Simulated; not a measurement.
Records of electronic-structure calculations.

```json
{"subject": "A hypothetical structure for NaSc2Sb2", "lattice_ang": [[-2.4082, 2.4082, 6.6256], [2.4082, -2.4082, 6.6256], [2.4082, 2.4082, -6.6256]], "atoms": [["Sb", 0.6304, 0.6304, 1.0], ["Sb", 0.3696, 0.3696, 1.0], ["Sc", 0.25, 0.75, 0.5], ["Sc", 0.75, 0.25, 0.5], ["Na", 0.0, 0.0, 1.0]], "method": "DFT, PBE, plane-wave PAW, files of the set soft_1, scalar-relativistic, no spin, cell and ions relaxed at zero pressure; PAW set soft_1", "program": "unnamed code", "settings": "cutoff 420 eV, 9×9×9 k-mesh, Fermi-Dirac occupations, smearing width 0.05 eV, PAW set soft 1", "cost": "1 run, 43 s in all on 4 threads of Intel Xeon Platinum 8488C (Sapphire Rapids), shared host (the runs of this entry)", "notes": "Spin-orbit coupling is left out, which can matter for elements this heavy.", "results": {"space_group_relaxed": "I4/mmm", "conventional_cell": "a = 4.816, b = 4.816, c = 13.251 Å; α = 90.0°, β = 90.0°, γ = 90.0°", "volume_per_atom": "30.74 Å³ (guess 21.60)"}}
```

[Logs are printed without paths, hosts, clocks, repeated set-up lines and the standing remarks that a program may print on its own settings, such as how far it seeks lower states.]

[Hosts, paths, dates, database ids (printed as entryN), source tags and the programs' standing remarks are cut or masked in the printed files.]
